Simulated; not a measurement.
## Stack of Ta2N(OH)2 MXene under W2CF2 MXene, shifted by a third of the diagonal in a perpendicular field

Aim: how the stack of Ta2N(OH)2 MXene under W2CF2 MXene, shifted by a third of the diagonal screens a field along its normal, and what the field does to its bands. A positive field points along +c.

Main program and level: unnamed code; plane-wave DFT, PBE-D3(BJ), built-in PAW.

### 1. Starting point

The cell holds 12 atoms: 2 H, 2 O, 2 Ta, 1 N, 2 F, 2 W and 1 C. Cell: a = 3.140 Å, b = 3.140 Å, c = 58.399 Å, α = 90.0°, β = 90.0°, γ = 120.0°. Regions: layer 1: Ta2N(OH)2 MXene, 7 atoms (2 H, 2 O, 2 Ta and 1 N); layer 2: W2CF2 MXene, 5 atoms (2 F, 2 W and 1 C). Vacuum lies along c.

### 2. Relaxation

The starting cell is a guess, so the in-plane lattice and the atoms are relaxed first, with the slab cut off from its images along the normal.

The input, input.yaml:

```yaml
crystal:
  lattice:
    - [3.139994, 0.0, 0.0]
    - [-1.569997, 2.7193145717, 0.0]
    - [0.0, 0.0, 58.3992836999]
  atoms:
    - { symbol: H, position: [0.3333333333, 0.6666666667, 0.3827101736] }
    - { symbol: O, position: [0.3333333333, 0.6666666667, 0.3994912013] }
    - { symbol: Ta, position: [0.6666666667, 0.3333333333, 0.4203156205], spin: 1.0 }
    - { symbol: "N", position: [0.0, 0.0, 0.4416294645] }
    - { symbol: Ta, position: [0.3333333333, 0.6666666667, 0.4629433085], spin: 1.0 }
    - { symbol: O, position: [0.6666666667, 0.3333333333, 0.4837677277] }
    - { symbol: H, position: [0.6666666667, 0.3333333333, 0.5005487554] }
    - { symbol: F, position: [0.6666666667, 0.3333333333, 0.5433574997] }
    - { symbol: W, position: [0.0, 0.0, 0.5592069189] }
    - { symbol: C, position: [0.3333333333, 0.6666666667, 0.5803236631] }
    - { symbol: W, position: [0.6666666667, 0.3333333333, 0.6014404072] }
    - { symbol: F, position: [0.0, 0.0, 0.6172898264] }
  periodic: [true, true, false]
magnetization:
  spin_polarized: true
kpoints:
  mp_grid: { grid: [12, 12, 1] }
hamiltonian:
  xc: pbe
  dispersion: d3bj
scf:
  occupations: { method: fermi_dirac, width: 0.05 }
  convergence: { dr2_threshold: 1.0e-09 }
relax:
  f_tol: 0.004
  max_steps: 90
  cell: {}
output:
  write_potential: true
  write_density: true
  volumetric_format: npy
```

The run is started by

```sh
$ dft run input.yaml --threads 4 --pin off --max-ram 12288MiB --backend cpu --events-out ev --progress --plain --runs-dir out
```

Numbers of over 12 decimals in the logs are rounded to 6 here.

What it wrote:

```text
Warning: relax.cell: scf.convergence.dr2_threshold = 1e-9 eV is looser than the 2.13653891042e-10 eV advised for a relaxation that steers and ends on the stress (1e-10 eV for each atom of the cell: 12, times the square of relax.cell.stress_2d_tol = 0.05 N/m over 23.7 Å (the atoms' height at the walk's start and 5 Å past either face), 2.110e-2 GPa, over a crystal's default 0.05). What an SCF threshold leaves in a stress goes as its square root, and in the free energy as the threshold itself, and one threshold admits the most on a small cell: [figures from the program's tests cut] Set scf.convergence.dr2_threshold to 2.13653891042e-10 eV or tighter. [rest of the remark cut]
Engine: dft, x86_64-unknown-linux-gnu
Pseudopotentials: kind: paw
Pseudopotential: H, paw, valence charge 1, recommended cutoff 420 eV (normal), H.paw
Pseudopotential: O, paw, valence charge 6, recommended cutoff 420 eV (normal), O.paw
Pseudopotential: Ta, paw, valence charge 13, recommended cutoff 420 eV (normal), Ta.paw
Pseudopotential: N, paw, valence charge 5, recommended cutoff 420 eV (normal), N.paw
Pseudopotential: F, paw, valence charge 7, recommended cutoff 420 eV (normal), F.paw
Pseudopotential: W, paw, valence charge 14, recommended cutoff 420 eV (normal), W.paw
Pseudopotential: C, paw, valence charge 4, recommended cutoff 420 eV (normal), C.paw
Functional definition: PBE
  parameter kappa = 0.804
  parameter beta = 0.066725
  exchange = pbe_x(kappa = kappa, mu = beta*pi^2/3)
  correlation = pbe_c(beta = beta)
Crystal: 12 atoms, lattice volume = 498.650 Å³
Basis set: ecut = 420 eV, 9675 PW (Γ), exchange–correlation on 48×48×800 points (8 copies of the dense FFT grid, shifted against one another)
Bands: 59, of which v1, the nominal top of the filled ones, is band 46 counted from 1 (45 counted from 0)
Symmetry: 6 space group operations
Space group: P3m1 (ITA 156), of the structure as read, at distance tolerance 7.9e-5 Å
Magnetic group: BNS 156.49 (UNI 1279), of the structure as read, at distance tolerance 7.9e-5 Å
k-points: 19 of 144 (time reversal used)
Non-local potential: H, projectors of the file, l = 0: 2, l = 1: 1
Non-local potential: O, projectors of the file, l = 0: 2, l = 1: 2, l = 2: 1
Non-local potential: Ta, projectors of the file, l = 0: 3, l = 1: 2, l = 2: 2, l = 3: 1
Non-local potential: N, projectors of the file, l = 0: 2, l = 1: 2, l = 2: 1
Non-local potential: F, projectors of the file, l = 0: 2, l = 1: 2, l = 2: 1
Non-local potential: W, projectors of the file, l = 0: 3, l = 1: 2, l = 2: 2, l = 3: 1
Non-local potential: C, projectors of the file, l = 0: 2, l = 1: 2, l = 2: 1
PAW form: soft (Blöchl's): semilocal exchange-correlation on the pseudo side does not see the compensation charge
PAW one-centre angular grid: H, 110 points (default); XC on 64 Gauss nodes
PAW one-centre angular grid: O, 110 points (default); XC on 64 Gauss nodes
PAW one-centre angular grid: Ta, 590 points (default); XC on 64 Gauss nodes
PAW one-centre angular grid: N, 110 points (default); XC on 64 Gauss nodes
PAW one-centre angular grid: F, 110 points (default); XC on 64 Gauss nodes
PAW one-centre angular grid: W, 590 points (default); XC on 64 Gauss nodes
PAW one-centre angular grid: C, 110 points (default); XC on 64 Gauss nodes
Starting moments: Σ|m| = 2 μB on 2 of 12 sites
Initial wavefunctions: pseudopotential atomic-orbital guess
Functional: x = pbe(κ = 0.804, μ = 0.219515), c = pbe(β = 0.066725)
SCF iter   1: F=—  HF=-44059.299505 eV  |F-HF|=—  |Δ(HF+E_count)|=         —  Δρ=3.56e-2 (↑3.56e-2 ↓3.44e-2)  dr2=4.53e1  dr2_m=9.16e-2  M=1.026 μB ∫|m|=1.056 μB  β_m=0.30  ethr=3.10e-3  ⟨swp⟩=13.8  Hψ=15254  notcnv=0  defer=9
Mixer restart at iter 1: flushing history
preconditioner: auto → LDOS  [metal: Δε(μ)=0.009 eV  Ē_g=10.640 eV  σ=0.050 eV  W_gap=0.04  n_scr=38 (ndim 8)  ℏωp=11.9 eV  f_vac=0.720  D(μ)=8.62/eV (n_scr^D=32)]
spin=Collinear: LDOS preconditioning applied to the charge; magnetization (m = ρ↑ − ρ↓) channel mixes plain (no charge-response kernel on spin).
SCF iter   2: F=—  HF=-44054.082536 eV  |F-HF|=—  |Δ(HF+E_count)|=    5.22e0  Δρ=2.30e-2 (↑2.30e-2 ↓2.21e-2)  dr2=2.09e1  dr2_m=5.33e-2  M=0.957 μB ∫|m|=0.992 μB  β_m=0.51  ethr=3.10e-3  ⟨swp⟩=4.5  Hψ=5047  notcnv=0  defer=89
SCF iter   3: F=—  HF=-44051.025733 eV  |F-HF|=—  |Δ(HF+E_count)|=    3.06e0  Δρ=7.94e-3 (↑7.94e-3 ↓7.62e-3)  dr2=4.75e1  dr2_m=1.30e-2  M=0.636 μB ∫|m|=0.677 μB  β_m=0.67  ethr=3.10e-3  ⟨swp⟩=9.7  Hψ=8016  notcnv=0  defer=120
SCF iter   4: F=—  HF=-44050.960138 eV  |F-HF|=—  |Δ(HF+E_count)|=   6.56e-2  Δρ=6.49e-3 (↑6.49e-3 ↓6.22e-3)  dr2=5.30e1  dr2_m=9.79e-3  M=0.602 μB ∫|m|=0.638 μB  β_m=0.75  ethr=3.10e-3  ⟨swp⟩=5.3  Hψ=3470  notcnv=0  defer=99
SCF iter   5: F=—  HF=-44051.581530 eV  |F-HF|=—  |Δ(HF+E_count)|=   6.21e-1  Δρ=8.05e-3 (↑7.84e-3 ↓8.05e-3)  dr2=2.16e2  dr2_m=6.26e-3  M=0.539 μB ∫|m|=0.638 μB  β_m=0.75  ethr=3.10e-3  ⟨swp⟩=7.6  Hψ=5396  notcnv=0  defer=121  recentre
SCF iter   6: F=—  HF=-44051.202782 eV  |F-HF|=—  |Δ(HF+E_count)|=   3.79e-1  Δρ=6.43e-3 (↑6.32e-3 ↓6.43e-3)  dr2=1.30e2  dr2_m=4.92e-3  M=0.526 μB ∫|m|=0.582 μB  β_m=0.78  ethr=3.10e-3  ⟨swp⟩=5.8  Hψ=3760  notcnv=0  defer=101
SCF iter   7: F=—  HF=-44051.161013 eV  |F-HF|=—  |Δ(HF+E_count)|=         —  Δρ=4.56e-3 (↑4.56e-3 ↓4.11e-3)  dr2=1.16e2  dr2_m=9.49e-3  M=0.175 μB ∫|m|=0.528 μB  β_m=0.78  ethr=3.10e-3  ⟨swp⟩=7.6  Hψ=4219  notcnv=0  defer=97
SCF iter   8: F=—  HF=-44050.711088 eV  |F-HF|=—  |Δ(HF+E_count)|=   4.50e-1  Δρ=3.38e-3 (↑3.38e-3 ↓3.07e-3)  dr2=4.92e0  dr2_m=6.39e-3  M=0.108 μB ∫|m|=0.325 μB  β_m=0.70  ethr=3.10e-3  ⟨swp⟩=6.3  Hψ=4013  notcnv=1  defer=98
SCF iter   9: F=—  HF=-44050.657239 eV  |F-HF|=—  |Δ(HF+E_count)|=   5.38e-2  Δρ=2.11e-3 (↑2.11e-3 ↓2.11e-3)  dr2=1.01e1  dr2_m=2.08e-3  M=0.004 μB ∫|m|=0.203 μB  β_m=0.79  ethr=3.10e-3  ⟨swp⟩=6.2  Hψ=4364  notcnv=0  defer=95
SCF iter  10: F=—  HF=-44050.595185 eV  |F-HF|=—  |Δ(HF+E_count)|=   6.21e-2  Δρ=1.94e-3 (↑1.80e-3 ↓1.94e-3)  dr2=2.80e0  dr2_m=9.80e-4  M=-0.001 μB ∫|m|=0.187 μB  β_m=0.22  ethr=3.10e-3  ⟨swp⟩=4.0  Hψ=2917  notcnv=0  defer=89
SCF iter  11: F=—  HF=-44050.549983 eV  |F-HF|=—  |Δ(HF+E_count)|=   4.52e-2  Δρ=1.38e-3 (↑1.32e-3 ↓1.38e-3)  dr2=1.52e-1  dr2_m=9.86e-4  M=-0.006 μB ∫|m|=0.179 μB  β_m=0.70  ethr=3.07e-3  ⟨swp⟩=4.1  Hψ=2849  notcnv=0  defer=101
[...]
SCF iter  10: F=-44055.513724 eV  HF=-44055.513724 eV  |F-HF|=7.06e-10  |Δ(HF+E_count)|=  6.26e-10  Δρ=2.90e-8 (↑2.90e-8 ↓2.90e-8)  dr2=2.29e-10  dr2_m=9.84e-17  M=-0.000 μB ∫|m|=0.000 μB  β_m=1.00  ethr=1.00e-12  ⟨swp⟩=9.8  Hψ=14536  notcnv=0
Mixer restart at iter 10: flushing history
SCF iter  11: F=-44055.513722 eV  HF=-44055.513724 eV  |F-HF|=1.93e-6  |Δ(HF+E_count)|=   1.59e-8  Δρ=8.92e-7 (↑8.92e-7 ↓8.92e-7)  dr2=1.95e-6  dr2_m=1.54e-17  M=-0.000 μB ∫|m|=0.000 μB  β_m=1.00  ethr=1.00e-12  ⟨swp⟩=2.8  Hψ=3267  notcnv=0  κ⁻¹=1.0e0(r=1)
SCF iter  12: F=-44055.513724 eV  HF=-44055.513724 eV  |F-HF|=7.62e-8  |Δ(HF+E_count)|=   1.40e-8  Δρ=3.38e-7 (↑3.38e-7 ↓3.38e-7)  dr2=7.63e-8  dr2_m=3.57e-15  M=-0.000 μB ∫|m|=0.000 μB  β_m=1.00  ethr=1.00e-12  ⟨swp⟩=3.3  Hψ=3521  notcnv=0  κ⁻¹=3.9e-3(r=2)
SCF iter  13: F=-44055.513724 eV  HF=-44055.513724 eV  |F-HF|=1.02e-10  |Δ(HF+E_count)|=   1.24e-9  Δρ=5.30e-8 (↑5.30e-8 ↓5.29e-8)  dr2=4.87e-10  dr2_m=1.63e-15  M=-0.000 μB ∫|m|=0.000 μB  β_m=1.00  ethr=1.00e-12  ⟨swp⟩=3.0  Hψ=3571  notcnv=0  κ⁻¹=2.6e-5(r=3)
SCF iter  14: F=-44055.513724 eV  HF=-44055.513724 eV  |F-HF|=1.39e-9  |Δ(HF+E_count)|=  1.46e-11  Δρ=8.54e-8 (↑8.54e-8 ↓8.54e-8)  dr2=1.11e-9  dr2_m=3.92e-17  M=-0.000 μB ∫|m|=0.000 μB  β_m=1.00  ethr=1.00e-12  ⟨swp⟩=10.9  Hψ=15484  notcnv=0  κ⁻¹=4.5e-6(r=4)
SCF iter  15: F=-44055.513724 eV  HF=-44055.513724 eV  |F-HF|=8.22e-10  |Δ(HF+E_count)|=  1.16e-10  Δρ=2.13e-8 (↑2.12e-8 ↓2.13e-8)  dr2=1.25e-10  dr2_m=1.31e-16  M=-0.000 μB ∫|m|=0.000 μB  ethr=1.00e-12  ⟨swp⟩=9.1  Hψ=13960  notcnv=0
the starting moments were not kept: the SCF closed with an absolute magnetisation of 3.2e-8 μB, where they sum to 2 μB in size (2 sites). That is at most 0.1 of that sum. Measured as dr2_m measures the in/out step, that magnetisation stands 8.4e-17 eV from none, at or under the dr2_threshold of 1.0e-9 eV: it is no larger than a step whose dr2_m would equal this threshold.
SCF 20 converged in 15 iterations: F = -44055.513724 eV  dr2 = 1.25e-10
relax step  20: F+E_penalty+E_count = -44055.51372435 eV  Δ(F+E_penalty+E_count) = -3.419e-3 eV  max|allowed force component| = 1.377e-3 eV/Å  Δτ_max = 0.0000 Å  P = +0.022 N/m  Ω = 541.356 Å³  fix = [c, alpha, beta]  reactions: c +0.000 N/m  stress off target by 2.22e-2 N/m on what of the cell is left free  SCF on the basis re-selected at this cell (its energy is not comparable with the rows above)  (15 SCF iters)
basis re-selected at this cell: Δ(F+E_penalty+E_count) = -3.419e-3 eV, ΔP = +0.023 N/m vs the last step (what re-selecting the basis moved, of the pressure what is left beyond the Pulay correction that the steps carried, after the strain that the cell walked since its last selection, with what the two solves' SCF thresholds leave and, on support functions, any second-order correction that the steps lacked; it is no m [...]
WARN: The output density's exchange-correlation potential varies sharply where the density is thin. Do not read a vacuum level from v_tot or v_xc, or from such a field of the output density. On a cell that repeats whose density bears no net charge and no dipole along the vacuum's axis use v_es (v_loc + v_h of the components); under efield.dipole_correction with no amplitude use v_es + v_field, which holds any externa [...]
SCF converged after 15 iterations
an eigenvalue changed by more than its tolerance at an iteration that met the thresholds in force, so the SCF went on 2 times, its first undamped step at iteration 10: the last check found none over its tolerance
Magnetization: -0.0000 μB (45.5000 up, 45.5000 down)
Absolute magnetization: 0.0000 μB (∫|ρ↑−ρ↓|, with the PAW one-centre terms)
Spin contamination: 0.0000 ħ² per cell (⟨S²⟩ above its minimum at these occupations)
Per-site moments (μB) at R_I (Å): [(-2.7737615127088814e-10, 0.404353), (-8.20844555459359e-11, 0.404353), (1.2703484819856916e-10, 0.884122), (2.5063658169412953e-10, 0.884122), (1.8077816035640906e-10, 0.892343), (3.904396716475459e-10, 0.413778), (-2.461210485330941e-10, 0.413778), (1.2651623218871398e-10, 0.640641), (5.720228653521608e-9, 0.864938), (-4.0872584562916815e-10, 0.864938), (-7.343849181593888e-9, 0.869372), (-6.394493353716842e-10, 0.963695)]
Free energy (F): -44055.513724 eV
Harris-Foulkes:  -44055.513724 eV  (|F-HF|=8.22e-10)
Internal energy: -44055.474995 eV  (E = F + TS)
E sigma→0 (E₀):  -44055.494360 eV
Entropy (-TS):   -0.038729 eV (-3.227 meV/atom)
Fermi energy:    -3.510874 eV
--- Per-component energies (eV) ---
  E_band       = -2344.566313
  E_kinetic    = 2657.889474
  E_local      = -815580.107474  (includes V_loc(G=0)·N_el)
  E_nonlocal   = 353.320521
  E_hartree    = 406186.532813
  E_xc         = -1404.708218
  E_vxc        = -1438.689304  (∫ρ·V_xc dr)
  E_paw        = -34865.741781  (= ΣΔE_a)
  E_vpaw       = -710.050037  (= ΣTr[D̂ρ^β])
  E_aug_tail   = 0.007023  (compensation charges beyond the density's cutoff)
  E_ewald      = 398599.836774
  E_disp       = -2.504127  (pairwise vdW)
  E_smearing   = -0.038729  (= −TS)
  E_closure    = -0.000000  (closes the sum)
  Σ components = -44055.513724   (vs F -44055.513724, Δ=0.00e0)
--- Forces (eV/Å), atoms counted from 1 ---
  atom   1  H     -0.00000000     0.00000000     0.00017818
  atom   2  O      0.00000000     0.00000000     0.00022520
  atom   3  Ta    -0.00000000    -0.00000000    -0.00090921
  atom   4  N     -0.00000000     0.00000000    -0.00007347
  atom   5  Ta     0.00000000     0.00000000     0.00137696
  atom   6  O      0.00000000    -0.00000000    -0.00103830
  atom   7  H      0.00000000    -0.00000000    -0.00002626
  atom   8  F      0.00000000     0.00000000     0.00025452
  atom   9  W      0.00000000    -0.00000000    -0.00003407
  atom  10  C      0.00000000    -0.00000000     0.00022063
  atom  11  W     -0.00000000     0.00000000    -0.00020967
  atom  12  F      0.00000000    -0.00000000     0.00003695
  max |Σ_I F_I| component: 1.46e-6 eV/Å
--- 2D stress c σ (N/m, compression-positive) ---
        0.022182      -0.000000      -0.000000
       -0.000000       0.022182      -0.000000
       -0.000000      -0.000000       0.000000
  P = ½ c Tr σ = 0.0222 N/m
--- Band table (eV; the first three rows and the last of 38) ---
  k-point 0 ↑: bands = [... 42 lower, -5.7033, -5.7033, -4.2941, -4.1002, -3.8514, -3.6767, -3.4017, -2.8117, ... 9 higher]
  k-point 1 ↑: bands = [... 42 lower, -5.8569, -5.5244, -4.1132, -4.0099, -3.6608, -3.5362, -3.1760, -3.0377, ... 9 higher]
  k-point 2 ↑: bands = [... 42 lower, -6.2255, -5.0629, -4.1360, -3.9079, -3.4293, -3.3873, -2.9149, -2.7773, ... 9 higher]
  k-point 18 ↓: bands = [... 42 lower, -5.6206, -4.9969, -4.8796, -4.4096, -2.5643, -2.2672, -1.5874, -1.5575, ... 9 higher]
  the weakly bound empty levels are not read free of the cell's end (no_gap_told)
--- Relaxed structure (18 steps of the walk, 18 accepted, 2 SCFs on fresh bases) ---
  F+E_penalty+E_count = -44055.51372435 eV   max|allowed force component| = 1.377e-3 eV/Å   (the final SCF, on the basis selected at the relaxed cell)
  cell:  # Å, volume = 541.3556 Å³
    - [3.271691, 0, 0]
    - [-1.635845, 2.833367, 0]
    - [0, 0, 58.3992836999]
  atoms:
    - { symbol: H, position: [0.333333, 0.666667, 0.391165] }
    - { symbol: O, position: [0.333333, 0.666667, 0.407950] }
    - { symbol: Ta, position: [0.666667, 0.333333, 0.429999] }
    - { symbol: N, position: [-1.0716310258545027e-17, -1.8503717076816678e-17, 0.447343] }
    - { symbol: Ta, position: [0.333333, 0.666667, 0.465397] }
    - { symbol: O, position: [0.666667, 0.333333, 0.486448] }
    - { symbol: H, position: [0.666667, 0.333333, 0.503624] }
    - { symbol: F, position: [0.666667, 0.333333, 0.530218] }
    - { symbol: W, position: [-1.6071027177796205e-17, -1.850371707681823e-17, 0.557141] }
    - { symbol: C, position: [0.333333, 0.666667, 0.572728] }
    - { symbol: W, position: [0.666667, 0.333333, 0.588735] }
    - { symbol: F, position: [-1.8099616334497593e-17, -1.850371707681822e-17, 0.612276] }
```

It took 8.8 min on 4 threads of Intel Xeon Platinum 8559C (Emerald Rapids), shared host; peak memory 1.8 GiB.

Relaxation path:

| step | energy less that of the first step (eV) | largest force component (eV/Å) | volume (Å³) |
| --- | --- | --- | --- |
| 1 | 0.0000 | 7.6651 | 498.65 |
| 2 | -3.3256 | 4.4841 | 500.12 |
| 3 | -3.8701 | 5.2659 | 511.97 |
| 4 | -4.6132 | 0.8472 | 525.86 |
| 5 | -4.7733 | 0.6280 | 535.29 |
| 6 | -4.8607 | 0.7560 | 538.58 |
| 7 | -4.8691 | 0.6700 | 539.19 |
| 8 | -4.8757 | 0.4483 | 537.90 |
| 9 | -4.8784 | 0.0688 | 537.92 |
| 10 | -4.8794 | 0.0138 | 537.57 |
| 11 | -4.8793 | 0.0150 | 537.64 |
| 12 | -4.8793 | 0.0008 | 537.71 |
| 13* | -4.9391 | 0.0044 | 537.71 |
| 14 | -4.9392 | 0.0282 | 539.48 |
| 15 | -4.9382 | 0.0465 | 541.14 |
| 16 | -4.9380 | 0.0677 | 541.54 |
| 17 | -4.9382 | 0.0126 | 541.38 |
| 18 | -4.9383 | 0.0049 | 541.34 |
| 19 | -4.9383 | 0.0014 | 541.36 |
| 20* | -4.9417 | 0.0014 | 541.36 |

Relaxation steps marked * repeat the geometry before them on a plane-wave basis chosen anew for their cell, so energy and pressure can jump there.

The run keeps the 6 symmetry operations that it works with, so distortions that break them were not tested.

| cell as run | before | after | change |
| --- | --- | --- | --- |
| a (Å) | 3.140 | 3.272 | +4.2 % |
| b (Å) | 3.140 | 3.272 | +4.2 % |

The atoms that moved most (Å, along periodic axes as changes of fractional coordinates times the final cell, across vacuum about the mean position):

| atom | dx | dy | dz | length |
| --- | --- | --- | --- | --- |
| F8 | 0.000 | 0.000 | -0.767 | 0.767 |
| W11 | 0.000 | 0.000 | -0.742 | 0.742 |
| Ta3 | 0.000 | 0.000 | 0.566 | 0.566 |
| O2 | 0.000 | 0.000 | 0.494 | 0.494 |
| H1 | 0.000 | 0.000 | 0.494 | 0.494 |
| C10 | 0.000 | 0.000 | -0.444 | 0.444 |
| N4 | 0.000 | 0.000 | 0.334 | 0.334 |
| F12 | 0.000 | 0.000 | -0.293 | 0.293 |

The relaxed structure:

```cif
data_structure
_symmetry_space_group_name_H-M 'P 1'
_symmetry_Int_Tables_number 1
_cell_length_a 3.2717
_cell_length_b 3.2717
_cell_length_c 58.3993
_cell_angle_alpha 90.000
_cell_angle_beta 90.000
_cell_angle_gamma 120.000
_cell_volume 541.36
loop_
_atom_site_label
_atom_site_type_symbol
_atom_site_fract_x
_atom_site_fract_y
_atom_site_fract_z
_atom_site_occupancy
H1 H 0.33333 0.66667 0.39116 1
O2 O 0.33333 0.66667 0.40795 1
Ta3 Ta 0.66667 0.33333 0.43000 1
N4 N 0.00000 0.00000 0.44734 1
Ta5 Ta 0.33333 0.66667 0.46540 1
O6 O 0.66667 0.33333 0.48645 1
H7 H 0.66667 0.33333 0.50362 1
F8 F 0.66667 0.33333 0.53022 1
W9 W 0.00000 0.00000 0.55714 1
C10 C 0.33333 0.66667 0.57273 1
W11 W 0.66667 0.33333 0.58874 1
F12 F 0.00000 0.00000 0.61228 1
```

Numbers from this step:

```
energy at zero smearing : -44055.4944 eV
```

The lattice constant a goes from 3.140 to 3.272 Å.

(Continued in part 2 of 4.)

[Logs are printed without paths, hosts, clocks, repeated set-up lines and the standing remarks that a program may print on its own settings, such as how far it seeks lower states.]

[Hosts, paths, dates, database ids (printed as entryN), source tags and the programs' standing remarks are cut or masked in the printed files.]

[Maps of the electrostatic potential energy from the program leave out the sawtooth potential of an applied field or a dipole correction, so their vacuum need not be flat; planar profiles and work functions include it.]
